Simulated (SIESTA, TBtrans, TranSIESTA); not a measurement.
# Transport through 3 Ge atoms in a Mo chain (relaxed at zero bias, lead layers held)

Wanted: T(E) and the current-voltage curve of 3 Ge atoms in a Mo chain (relaxed at zero bias, lead layers held). The current runs along the third cell vector; the first and last atoms are layers of the leads.

Main program and level: SIESTA 5.4.2, TranSIESTA 5.4.2 and TBtrans 5.4.2; PBE, numerical atomic orbitals (SZP), PseudoDojo norm-conserving files converted to PSML; Green functions with half-infinite leads, in the first sound run; inputs show where later runs differ.

## 1. The structure

The cell holds 15 atoms: 12 Mo and 3 Ge. Its edges and angles: a = 9.000 Å, b = 9.000 Å, c = 34.023 Å, α = 90.0°, β = 90.0°, γ = 90.0°. Regions: left electrode layer, 4 atoms (4 Mo); scattering region, 7 atoms (4 Mo and 3 Ge); right electrode layer, 4 atoms (4 Mo). Vacuum lies along a and b. The structure's axis is c.

## 2. Relaxing the channel

Contact distances set the coupling to the leads, so they are relaxed before any transport step; the lead layers are held so that they stay copies of the electrode cell.

RELAX.fdf

```
SystemLabel RELAX
NumberOfAtoms 15
NumberOfSpecies 2
%block ChemicalSpeciesLabel
  1 42 Mo
  2 32 Ge
%endblock ChemicalSpeciesLabel
LatticeConstant 1.0 Ang
%block LatticeVectors
  9.000000 0.000000 0.000000
  0.000000 9.000000 0.000000
  0.000000 0.000000 34.023000
%endblock LatticeVectors
AtomicCoordinatesFormat Ang
%block AtomicCoordinatesAndAtomicSpecies
  4.500000 4.500000 1.125000 1
  4.500000 4.500000 3.375000 1
  4.500000 4.500000 5.625000 1
  4.500000 4.500000 7.875000 1
  4.500000 4.500000 10.125000 1
  4.500000 4.500000 12.375000 1
  4.500000 4.500000 14.661500 2
  4.500000 4.500000 17.011500 2
  4.500000 4.500000 19.361500 2
  4.500000 4.500000 21.648000 1
  4.500000 4.500000 23.898000 1
  4.500000 4.500000 26.148000 1
  4.500000 4.500000 28.398000 1
  4.500000 4.500000 30.648000 1
  4.500000 4.500000 32.898000 1
%endblock AtomicCoordinatesAndAtomicSpecies
XC.Functional GGA
XC.Authors PBE
PAO.BasisSize DZP
PAO.EnergyShift 0.01 Ry
PAO.SplitNorm 0.15
Mesh.Cutoff 300 Ry
ElectronicTemperature 800 K
Spin non-polarized
MaxSCFIterations 100
SCF.MustConverge false
SCF.DM.Tolerance 0.0002
SCF.H.Tolerance 0.002 eV
SCF.Mixer.Method Pulay
SCF.Mixer.Weight 0.1
SCF.Mixer.History 10
WriteMullikenPop 1
%block kgrid.MonkhorstPack
  1 0 0 0.0
  0 1 0 0.0
  0 0 3 0.0
%endblock kgrid.MonkhorstPack
MD.TypeOfRun Broyden
MD.Steps 40
MD.MaxForceTol 0.05 eV/Ang
MD.MaxDispl 0.15 Ang
Geometry.Must.Converge false
WriteForces true
WriteMDXmol true
%block Geometry.Constraints
  atom [1 -- 4]
  atom [12 -- 15]
%endblock Geometry.Constraints
```

Launch:

```bash
> OMP_NUM_THREADS=1 mpirun -n 4 siesta RELAX.fdf > relax.out
```

The log of the run:

```text
[set-up: chosen lines alone; mixer, timer, moment and ruler lines and repeats of a warning are left out throughout]
                           *  WELCOME TO SIESTA  *
reinit: Reading from file RELAX.fdf
reinit: System Label: RELAX
Semicore shell(s) with  8 electrons included in the valence for Mo
Semicore shell(s) with 10 electrons included in the valence for Ge
%block PAO.Basis                 # Define Basis set
# WARNING: This information might be incomplete!
Mo                    5                    # Species label, number of l-shells
 n=4   0   1                         # n, l, Nzeta
   2.931
   1.000
 n=5   0   2                         # n, l, Nzeta
   7.780      5.825
   1.000      1.000
 n=4   1   1                         # n, l, Nzeta
   3.346
   1.000
 n=5   1   1                         # n, l, Nzeta
   7.780
   1.000
 n=4   2   2                         # n, l, Nzeta
   5.681      3.889
   1.000      1.000
Ge                    4                    # Species label, number of l-shells
 n=4   0   2                         # n, l, Nzeta
   5.264      3.748
   1.000      1.000
 n=4   1   2                         # n, l, Nzeta
   6.996      5.083
   1.000      1.000
 n=3   2   1                         # n, l, Nzeta
   2.782
   1.000
 n=4   2   1                         # n, l, Nzeta
   6.996
   1.000
%endblock PAO.Basis
siesta: System type = chain
initatomlists: Number of atoms, orbitals, and projectors:     15   282   270
redata: Spin configuration                          = none
redata: Mesh Cutoff                                 =   300.0000 Ry
redata: Max. number of SCF Iter                     =      100
Total number of electrons:   210.000000
siesta: k-grid: Number of k-points = 2
  [ 1 -- 4 ]
  [ 12 -- 15 ]
                        Begin Broyden opt. move =      0
Attempting to read DM from file... Failed...
InitMesh: MESH = 96 x 96 x 360 = 3317760
InitMesh: Mesh cutoff (required, used) =   300.000   309.430 Ry
[...]
iscf     Eharris(eV)        E_KS(eV)     FreeEng(eV)     dDmax    Ef(eV) dHmax(eV)
   scf:    1   -29897.575570   -30079.384143   -30079.856500  0.934872 -2.126689 27.262119
   scf:    2   -28252.125979   -29583.621598   -29584.069427  0.851735 -2.953676 75.725546
   scf:    3   -29188.846422   -30006.831061   -30007.320073  1.288529 -2.894116 51.702587
   scf:    4   -30112.085066   -30141.001819   -30141.486688  0.729714 -3.110960 13.814198
   scf:    5   -30147.937934   -30152.674555   -30153.161410  0.279075 -3.277682  8.519704
   scf:    6   -30090.458089   -30138.025552   -30138.509071  0.581392 -3.867149 14.799471
   scf:    7   -30163.299986   -30154.944377   -30155.432135  0.283403 -3.956423  4.688748
   scf:    8   -30154.480101   -30154.714488   -30155.204026  0.005505 -3.957329  4.870937
   scf:    9   -30142.496579   -30154.846447   -30155.260734  0.316014 -3.937864  4.812927
   scf:   10   -30155.825770   -30155.383387   -30155.807473  0.027310 -3.927359  5.011578
   scf:   11   -30158.874776   -30157.516067   -30157.962328  0.074576 -3.934545  2.757338
   scf:   12   -30158.268241   -30158.120549   -30158.581399  0.065094 -3.944570  0.724234
[... 164 or more further cycles, with the geometry moves between them ...]
   scf:    2   -29919.222568   -30080.312789   -30080.718263  0.665201 -3.820139 29.296377
   scf:    3   -30160.182311   -30159.689783   -30160.132761  0.645857 -3.825652  1.044266
   scf:    4   -30159.732845   -30159.769204   -30160.217175  0.018415 -3.821472  0.374356
   scf:    5   -30159.761968   -30159.775864   -30160.223312  0.015518 -3.821708  0.339661
   scf:    6   -30159.778545   -30159.780735   -30160.227993  0.005547 -3.821630  0.135825
   scf:    7   -30159.781583   -30159.781552   -30160.228774  0.003079 -3.821198  0.026082
   scf:    8   -30159.781490   -30159.781559   -30160.228809  0.000971 -3.820942  0.020211
   scf:    9   -30159.781337   -30159.781478   -30160.228831  0.000704 -3.820296  0.022856
   scf:   10   -30159.781512   -30159.781511   -30160.228879  0.000589 -3.819803  0.012067
   scf:   11   -30159.781604   -30159.781563   -30160.228891  0.000212 -3.819701  0.003466
   scf:   12   -30159.781594   -30159.781578   -30160.228892  0.000077 -3.819734  0.002142
   scf:   13   -30159.781566   -30159.781572   -30160.228893  0.000085 -3.819883  0.001511
SCF Convergence by DM+H criterion
max |DM_out - DM_in|         :     0.0000846333
max |H_out - H_in|      (eV) :     0.0015114538
SCF cycle converged after 13 iterations
[...]
siesta: E_KS(eV) =           -30159.7816
[...]
Max    0.008118    constrained
[...]
outcoor: Relaxed atomic coordinates (Ang):
[...]
siesta: Final energy (eV):
siesta:  Band Struct. =   -5661.758545
siesta:       Kinetic =   12896.637913
siesta:       Hartree =   23633.175905
siesta:         Edftu =       0.000000
siesta:       Eso     =       0.000000
siesta:    Ext. field =       0.000000
siesta:         Exch. =   -4795.244132
siesta:         Corr. =    -332.862481
siesta:     Bulk bias =       0.000000
siesta:   Exch.-corr. =   -5128.106613
siesta:  Ion-electron =  -61173.096524
siesta:       Ion-ion =    -388.392253
siesta:       Ekinion =       0.000000
siesta: D3 dispersion =       0.000000
siesta:         Total =  -30159.781572
siesta:         Fermi =      -3.819883
siesta: Atomic forces (eV/Ang):
siesta:      1   -0.000000   -0.000000    0.358072
siesta:      2    0.000000    0.000000   -1.204738
siesta:      3   -0.000000    0.000000    3.214396
siesta:      4   -0.000000   -0.000000   -3.483548
siesta:      5    0.000000    0.000000   -0.006730
siesta:      6    0.000000   -0.000000   -0.007284
siesta:      7    0.000001   -0.000000    0.001167
siesta:      8   -0.000000   -0.000000    0.000057
siesta:      9   -0.000000    0.000000   -0.001246
siesta:     10   -0.000000   -0.000000    0.008118
siesta:     11   -0.000000    0.000000    0.006214
siesta:     12   -0.000000   -0.000000    3.483352
siesta:     13   -0.000000    0.000000   -3.214186
siesta:     14    0.000000   -0.000000    1.204640
siesta:     15    0.000000    0.000000   -0.357972
siesta: ----------------------------------------
siesta:    Tot   -0.000000   -0.000000    0.000312
[...]
WARNING: BASIS_ENTHALPY and BASIS_HARRIS_ENTHALPY files are deprecated. They will be removed in future releases.
[...]
Mulliken Atomic Populations:
Atom #   charge [q] valence [e]  Species
     1     0.008238   13.991762  Mo
     2    -0.016090   14.016090  Mo
     3    -0.021965   14.021965  Mo
     4     0.049845   13.950155  Mo
     5    -0.101492   14.101492  Mo
     6     0.000400   13.999600  Mo
     7     0.092866   13.907134  Ge
     8    -0.023598   14.023598  Ge
     9     0.092890   13.907110  Ge
    10     0.000387   13.999613  Mo
    11    -0.101506   14.101506  Mo
    12     0.049840   13.950160  Mo
    13    -0.021951   14.021951  Mo
    14    -0.016111   14.016111  Mo
    15     0.008247   13.991753  Mo
--------------------
 Total    -0.000000
[...]
Job completed
Job completed
```

Elapsed: 3.4 min, on 4 MPI ranks of Arm Neoverse V1, shared host; peak memory 1.3 GiB.

Relaxation path:

```tsv
step	energy less that of the first step (eV)
1	0.0000
2	-1.2289
3	-1.2157
4	-1.5029
5	-1.5362
6	-1.5887
7	-1.6107
8	-1.6262
```

The atoms that moved most (Å):

```tsv
atom	dx	dy	dz	length
Mo5	0.000	0.000	0.220	0.220
Mo11	0.000	0.000	-0.220	0.220
Ge7	0.000	0.000	0.132	0.132
Ge9	0.000	0.000	-0.132	0.132
Mo6	0.000	0.000	-0.041	0.041
Mo10	0.000	0.000	0.041	0.041
```

Final coordinates:

```xyz
15
Lattice="9.0000 0.0000 0.0000 0.0000 9.0000 0.0000 0.0000 0.0000 34.0230" Properties=species:S:1:pos:R:3
Mo    4.5000    4.5000    1.1250
Mo    4.5000    4.5000    3.3750
Mo    4.5000    4.5000    5.6250
Mo    4.5000    4.5000    7.8750
Mo    4.5000    4.5000   10.3453
Mo    4.5000    4.5000   12.3337
Ge    4.5000    4.5000   14.7935
Ge    4.5000    4.5000   17.0115
Ge    4.5000    4.5000   19.2295
Mo    4.5000    4.5000   21.6893
Mo    4.5000    4.5000   23.6777
Mo    4.5000    4.5000   26.1480
Mo    4.5000    4.5000   28.3980
Mo    4.5000    4.5000   30.6480
Mo    4.5000    4.5000   32.8980
```

This step gave:

- free energy: -30160.2289 eV
- Fermi energy: -3.820 eV
- orbitals: 282
- largest force component on a free atom: 0.008118 eV/Å
- geometry steps: 9

The path lists 8 of the run's 9 geometries; the energy of the last one is missing from the table. From the first geometry to the last the energy changes by -1.63 eV.

## 3. Bulk run of the lead

This step: PBE, numerical atomic orbitals (SZP), PseudoDojo norm-conserving files converted to PSML; periodic bulk run (SIESTA 5.4.2).

System of this step: principal layer of the lead. The cell holds 4 atoms: 4 Mo. Cell: a = 9.000 Å, b = 9.000 Å, c = 9.000 Å, α = 90.0°, β = 90.0°, γ = 90.0°. Vacuum lies along a and b. The structure's axis is c.

First the electrode alone: a periodic run of one principal layer, saved for the self-energies. Its Fermi level is the reference for all that follows.

ELEC.fdf

```
SystemLabel ELEC
NumberOfAtoms 4
NumberOfSpecies 2
%block ChemicalSpeciesLabel
  1 42 Mo
  2 32 Ge
%endblock ChemicalSpeciesLabel
LatticeConstant 1.0 Ang
%block LatticeVectors
  9.000000 0.000000 0.000000
  0.000000 9.000000 0.000000
  0.000000 0.000000 9.000000
%endblock LatticeVectors
AtomicCoordinatesFormat Ang
%block AtomicCoordinatesAndAtomicSpecies
  4.500000 4.500000 1.125000 1
  4.500000 4.500000 3.375000 1
  4.500000 4.500000 5.625000 1
  4.500000 4.500000 7.875000 1
%endblock AtomicCoordinatesAndAtomicSpecies
XC.Functional GGA
XC.Authors PBE
PAO.BasisSize SZP
PAO.EnergyShift 0.01 Ry
PAO.SplitNorm 0.15
Mesh.Cutoff 300 Ry
ElectronicTemperature 300 K
Spin non-polarized
MaxSCFIterations 200
SCF.MustConverge true
SCF.DM.Tolerance 0.0001
SCF.H.Tolerance 0.001 eV
SCF.Mixer.Method Pulay
SCF.Mixer.Weight 0.1
SCF.Mixer.History 10
WriteMullikenPop 1
%block kgrid.MonkhorstPack
  1 0 0 0.0
  0 1 0 0.0
  0 0 34 0.0
%endblock kgrid.MonkhorstPack
Diag.ParallelOverK true
TS.HS.Save true
TS.DE.Save true
```

Launch:

```bash
> OMP_NUM_THREADS=1 mpirun -n 4 siesta ELEC.fdf > main.lead.out
```

The log of the run:

```text
[set-up: chosen lines alone; mixer, timer, moment and ruler lines and repeats of a warning are left out throughout]
                           *  WELCOME TO SIESTA  *
reinit: Reading from file ELEC.fdf
reinit: System Label: ELEC
Semicore shell(s) with  8 electrons included in the valence for Mo
Semicore shell(s) with 10 electrons included in the valence for Ge
%block PAO.Basis                 # Define Basis set
# WARNING: This information might be incomplete!
Mo                    5                    # Species label, number of l-shells
 n=4   0   1                         # n, l, Nzeta
   2.931
   1.000
 n=5   0   1                         # n, l, Nzeta
   7.780
   1.000
 n=4   1   1                         # n, l, Nzeta
   3.346
   1.000
 n=5   1   1                         # n, l, Nzeta
   7.780
   1.000
 n=4   2   1                         # n, l, Nzeta
   5.681
   1.000
Ge                    4                    # Species label, number of l-shells
 n=4   0   1                         # n, l, Nzeta
   5.264
   1.000
 n=4   1   1                         # n, l, Nzeta
   6.996
   1.000
 n=3   2   1                         # n, l, Nzeta
   2.782
   1.000
 n=4   2   1                         # n, l, Nzeta
   6.996
   1.000
%endblock PAO.Basis
siesta: System type = chain
initatomlists: Number of atoms, orbitals, and projectors:      4    52    72
redata: Spin configuration                          = none
redata: Mesh Cutoff                                 =   300.0000 Ry
redata: Max. number of SCF Iter                     =      200
Total number of electrons:    56.000000
siesta: k-grid: Number of k-points = 18
Attempting to read DM from file... Failed...
InitMesh: MESH = 96 x 96 x 96 = 884736
InitMesh: Mesh cutoff (required, used) =   300.000   314.456 Ry
[...]
iscf     Eharris(eV)        E_KS(eV)     FreeEng(eV)     dDmax    Ef(eV) dHmax(eV)
   scf:    1    -7606.900190    -7621.044605    -7621.065228  0.549317 -1.943335  7.504459
   scf:    2    -7623.505497    -7622.318832    -7622.338105  0.036997 -2.358694  5.830653
   scf:    3    -7625.277053    -7624.134226    -7624.152210  0.149829 -3.761668  0.758599
   scf:    4    -7624.028026    -7624.122317    -7624.140601  0.058689 -4.246498  1.064356
   scf:    5    -7624.193144    -7624.175342    -7624.195301  0.037773 -3.821601  0.146218
   scf:    6    -7624.144543    -7624.161965    -7624.182148  0.014195 -3.684946  0.542891
   scf:    7    -7624.183520    -7624.173697    -7624.193525  0.007938 -3.765657  0.263977
   scf:    8    -7624.179622    -7624.177464    -7624.197019  0.008070 -3.845340  0.008027
   scf:    9    -7624.177539    -7624.177503    -7624.197015  0.000521 -3.844356  0.009319
   scf:   10    -7624.177502    -7624.177503    -7624.197019  0.000184 -3.846123  0.004977
mix: Pulay -- inversion failed, > SVD [rank/size] 4 / 9
   scf:   11    -7624.177468    -7624.177486    -7624.197022  0.000349 -3.848643  0.002367
   scf:   12    -7624.177479    -7624.177483    -7624.197022  0.000093 -3.847797  0.000750
SCF Convergence by DM+H criterion
max |DM_out - DM_in|         :     0.0000934305
max |H_out - H_in|      (eV) :     0.0007502985
SCF cycle converged after 12 iterations
[...]
siesta: E_KS(eV) =            -7624.1775
[...]
Max    0.000000    constrained
[...]
siesta: Final energy (eV):
siesta:  Band Struct. =   -1577.220027
siesta:       Kinetic =    2461.375787
siesta:       Hartree =    6003.433297
siesta:         Edftu =       0.000000
siesta:       Eso     =       0.000000
siesta:    Ext. field =       0.000000
siesta:         Exch. =   -1034.050051
siesta:         Corr. =     -80.201119
siesta:     Bulk bias =       0.000000
siesta:   Exch.-corr. =   -1114.251169
siesta:  Ion-electron =  -14892.432280
siesta:       Ion-ion =     -82.303117
siesta:       Ekinion =       0.000000
siesta: D3 dispersion =       0.000000
siesta:         Total =   -7624.177483
siesta:         Fermi =      -3.847797
[...]
WARNING: BASIS_ENTHALPY and BASIS_HARRIS_ENTHALPY files are deprecated. They will be removed in future releases.
[...]
Mulliken Atomic Populations:
Atom #   charge [q] valence [e]  Species
     1    -0.000000   14.000000  Mo
     2     0.000000   14.000000  Mo
     3    -0.000000   14.000000  Mo
     4     0.000000   14.000000  Mo
--------------------
 Total    -0.000000
[...]
Job completed
Job completed
```

Wall time 4.6 s (4 MPI ranks); peak memory 0.82 GiB.

This step gave:

* free energy: -7624.1970 eV
* Fermi energy: -3.848 eV
* orbitals: 52
* largest coupling past the next principal layer: 0 eV

SIESTA lists orbital radii in bohr. The longest on the lead's atoms, 7.78 bohr, is 4.12 Å, so two such orbitals overlap up to 8.23 Å; the nearest atoms of layers two apart are 11.25 Å apart. The projectors of the pseudopotentials let the Hamiltonian reach a little farther than the overlap.

A principal layer may touch only the next one. The stored Hamiltonian has no element past the next layer.

(Continued in part 2 of 6.)

[Logs are printed without paths, hosts, clocks, repeated set-up lines and the standing remarks that a program may print on its own settings, such as how far it seeks lower states.]

[Hosts, paths, dates, database ids (printed as entryN), source tags and the programs' standing remarks are cut or masked in the printed files.]

[The hand estimate by Mott's formula is printed only where it lies within 25 % of the full integral.]
